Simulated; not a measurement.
# A ladder of settings on C(111) slab, H on the bottom face (80 atoms), part 2 of 2

One fixed geometry of C(111) slab, H on the bottom face (80 atoms) is solved on a ladder of settings. A setting counts as converged where the r.m.s. difference of forces stays under 1 % of the r.m.s. force.

Kohn-Sham DFT, PBE+D4, PAW (set soft_2), plane waves.

The cell: 64 C and 16 H. The main run has no spin polarisation.

So far. Step 7 (Another try, on a changed input): The change made on purpose: support_functions.accuracy = "low", scf.mixing.beta = 1.0, scf.mixing.ndim = 1 and scf.mixing.preconditioner = "none". Step 8 (Other settings): Forces differ from the reference by 131 meV/Å r.m.s., 7.2 % of their size.

## 11. Local order

These statistics describe the geometry on which the runs were made.

Normalised to the volume that the atoms fill. g(r), total and by pair (bins of 0.1 Å):

| r (Å) | total | C-C | C-H | H-H |
| --- | --- | --- | --- | --- |
| 0.95 | 0.00 | 0.00 | 0.00 | 0.00 |
| 1.05 | 0.98 | 0.00 | 3.06 | 0.00 |
| 1.15 | 0.69 | 0.00 | 2.15 | 0.00 |
| 1.25 | 0.00 | 0.00 | 0.00 | 0.00 |
| 1.35 | 0.00 | 0.00 | 0.00 | 0.00 |
| 1.45 | 0.40 | 0.63 | 0.00 | 0.00 |
| 1.55 | 5.31 | 8.29 | 0.00 | 0.00 |
| 1.65 | 0.19 | 0.30 | 0.00 | 0.00 |
| 1.75 | 0.00 | 0.00 | 0.00 | 0.00 |
| 1.85 | 0.00 | 0.00 | 0.00 | 0.00 |
| 1.95 | 0.00 | 0.00 | 0.00 | 0.00 |
| 2.05 | 0.03 | 0.00 | 0.09 | 0.00 |
| 2.15 | 1.14 | 0.00 | 3.56 | 0.00 |
| 2.25 | 0.13 | 0.00 | 0.40 | 0.00 |
| 2.35 | 0.00 | 0.00 | 0.00 | 0.00 |
| 2.45 | 1.34 | 1.67 | 0.00 | 6.67 |
| 2.55 | 5.27 | 7.16 | 0.00 | 17.10 |
| 2.65 | 0.07 | 0.06 | 0.11 | 0.00 |
| 2.75 | 1.48 | 0.00 | 4.64 | 0.00 |
| 2.85 | 0.14 | 0.10 | 0.25 | 0.00 |
| 2.95 | 3.25 | 5.08 | 0.00 | 0.00 |
| 3.05 | 0.14 | 0.21 | 0.00 | 0.00 |
| 3.15 | 0.00 | 0.00 | 0.00 | 0.00 |
| 3.25 | 0.12 | 0.00 | 0.37 | 0.00 |
| 3.35 | 0.43 | 0.00 | 1.34 | 0.00 |
| 3.45 | 0.48 | 0.02 | 1.48 | 0.00 |
| 3.55 | 0.83 | 1.26 | 0.09 | 0.00 |
| 3.65 | 0.13 | 0.21 | 0.00 | 0.00 |
| 3.75 | 0.00 | 0.00 | 0.00 | 0.00 |
| 3.85 | 1.45 | 2.21 | 0.10 | 0.00 |
| 3.95 | 0.93 | 0.92 | 1.08 | 0.00 |
| 4.05 | 0.01 | 0.00 | 0.02 | 0.00 |
| 4.15 | 0.57 | 0.00 | 1.79 | 0.00 |
| 4.25 | 0.40 | 0.03 | 1.15 | 0.17 |
| 4.35 | 2.53 | 3.42 | 0.25 | 6.61 |
| 4.45 | 0.67 | 0.50 | 0.94 | 1.12 |
| 4.55 | 0.46 | 0.25 | 0.94 | 0.00 |
| 4.65 | 1.14 | 1.49 | 0.60 | 0.00 |
| 4.75 | 0.09 | 0.02 | 0.25 | 0.00 |
| 4.85 | 0.00 | 0.00 | 0.00 | 0.00 |
| 4.95 | 0.48 | 0.07 | 1.31 | 0.38 |
| 5.05 | 1.18 | 1.39 | 0.23 | 5.30 |
| 5.15 | 0.44 | 0.03 | 1.29 | 0.24 |
| 5.25 | 1.19 | 1.60 | 0.51 | 0.00 |

Bonds by pair of elements; cutoffs follow the first minimum of g(r), held within bounds set by covalent radii, and pairs that aren't listed don't count as bonded:

| pair A-B | cutoff (Å) | bonds | mean length (Å) | spread (Å) | shortest (Å) | B about A | A about B |
| --- | --- | --- | --- | --- | --- | --- | --- |
| C-C | 1.85 | 112 | 1.54 | 0.028 | 1.47 | 3.5 | 3.5 |
| C-H | 1.34 | 16 | 1.09 | 0.027 | 1.05 | 0.25 | 1 |

How many atoms have how many bonded neighbours:

| element | mean | 1 | 3 | 4 |
| --- | --- | --- | --- | --- |
| C | 3.75 | 0 | 16 | 48 |
| H | 1 | 16 | 0 | 0 |

Bond angles, per cent of each kind in bins of 5°:

| angle (°) | C-C-C | C-C-H |
| --- | --- | --- |
| 100–105 | 0.0 | 4.2 |
| 105–110 | 63.9 | 62.5 |
| 110–115 | 36.1 | 33.3 |

Bond angles (no mean is given where the spread exceeds 20°):

| angle | count | mean (°) | spread (°) |
| --- | --- | --- | --- |
| C-C-C | 288 | 110 | 1.5 |
| C-C-H | 48 | 109 | 2.1 |

Bond length by coordination (bonds to H left out):

| element | coordination | atoms | mean bond length (Å) |
| --- | --- | --- | --- |
| C | 3 | 16 | 1.55 |
| C | 4 | 48 | 1.54 |

For some of the pairs, g(r) has its first main peak near 1.54 Å (C-C), 1.10 Å (C-H) and 2.52 Å (H-H). Counting bonds as in the table, 75 % of C atoms have 4 and all H atoms have 1 bonded neighbour. The C-C-C angle averages 110° with a spread of 1.5°.

The surroundings of C52, which bears the longest force among the free atoms, nearest first, numbered as they follow in the input and with coordinates relative to it.

| atom | x | y | z | distance (Å) | bonds | Löwdin charge (e) | Fx | Fy | Fz (eV/Å) |
| --- | --- | --- | --- | --- | --- | --- | --- | --- | --- |
| C52 | 0.00 | 0.00 | 0.00 | 0.00 | 4 | 0.00 | -0.94 | -0.49 | 5.65 |
| C49 | -0.03 | -0.01 | -1.51 | 1.51 | 4 | 0.06 | 0.37 | 0.59 | -1.29 |
| C7 | 1.21 | -0.77 | 0.56 | 1.54 | 3 | 0.02 | 0.86 | 1.10 | -4.19 |
| C3 | -0.02 | 1.46 | 0.57 | 1.56 | 3 | 0.00 | 0.80 | -0.32 | -4.22 |
| C51 | -1.28 | -0.76 | 0.51 | 1.58 | 3 | 0.04 | 0.18 | 0.72 | -3.72 |
| C6 | 1.27 | 0.73 | -1.99 | 2.47 | 4 | -0.12 | -0.86 | -0.08 | -0.78 |
| C58 | -0.02 | -1.45 | -2.01 | 2.47 | 4 | -0.13 | 0.00 | -0.68 | 0.48 |
| C50 | -1.32 | 0.72 | -1.99 | 2.49 | 4 | -0.12 | 2.35 | 0.81 | -0.99 |
| C8 | 2.51 | -0.02 | 0.04 | 2.51 | 4 | 0.00 | 0.42 | -0.32 | 5.53 |
| C4 | 1.26 | 2.17 | 0.02 | 2.51 | 4 | 0.01 | -0.74 | 1.06 | 4.74 |
| C36 | -2.54 | 0.03 | 0.00 | 2.54 | 4 | 0.01 | 0.10 | -1.19 | 4.79 |
| C40 | -1.28 | 2.19 | 0.06 | 2.54 | 4 | 0.00 | 0.26 | -0.10 | 4.72 |
| C48 | -1.26 | -2.21 | 0.04 | 2.55 | 4 | 0.00 | 0.15 | 0.46 | 4.55 |
| C60 | 1.25 | -2.22 | 0.02 | 2.55 | 4 | 0.01 | 0.37 | 1.07 | 4.11 |

The column of bonds counts only the pairs C-C within 1.85 Å, C-H within 1.34 Å; other neighbours, such as metal atoms beside each other in a compound, aren't counted, and periodic images can show an atom twice.

## 12. Summary of results

| Property | Result |
| --- | --- |
| free energy per atom | -203.4942 eV/atom |
| r.m.s. force component | 1.808 eV/Å |
| wall time of the 7 DFT runs | 6.4 min |

In words: Tightening the reference moves its forces by 0.0015 % with the preset high at the same cutoff, within the tolerance. No finished run tests a higher cutoff or a denser k-mesh on its own, so convergence there is open, and in a cell without a clear gap sampling can be the largest error. Among the changes of functional, dispersion, potentials or spin set against this reference, functional revPBE+D4 moves the forces most, by 33 meV/Å r.m.s. (1.9 %).

34 levels are partly filled, by over 2 % (on the run's k-points): no clear gap opens at this level. Levels of broken or missing bonds inside a gap of the host would look the same. Counting bonds as in the table, 75 % of C atoms have 4 and all H atoms have 1 bonded neighbour.

What to keep in mind: The geometry was built by rule, was displaced at random and isn't relaxed at this level: its force components are 1.8 eV/Å r.m.s. The slab bears a dipole and has periodic images along its normal, so a spurious field crosses the vacuum. Charged cells carry a uniform neutralising background, with no correction for images.

Wall times in the study that this comes from, which may hold more runs than are used here (SCF and DOS, HC4, 80 atoms, k-mesh 2×2×1), all on 4 threads of Intel Xeon 6975P-C (Granite Rapids), shared host:

| level | charge | cutoff | runs | wall time |
| --- | --- | --- | --- | --- |
| PBE+D4 | 0 | 420 eV | 2 | 28 to 34 s each |
| PBE+D3(BJ) | 0 | 420 eV | 1 | 31 s |
| revPBE+D4 | 0 | 420 eV | 1 | 33 s |
| PBE+D4 | 0 | 820 eV | 1 | 88 s |
| PBE+D4 | +1 | 420 eV | 1 | 38 s |

[Hosts, paths, dates, database ids (printed as entryN), source tags and the programs' standing remarks are cut or masked in the printed files.]
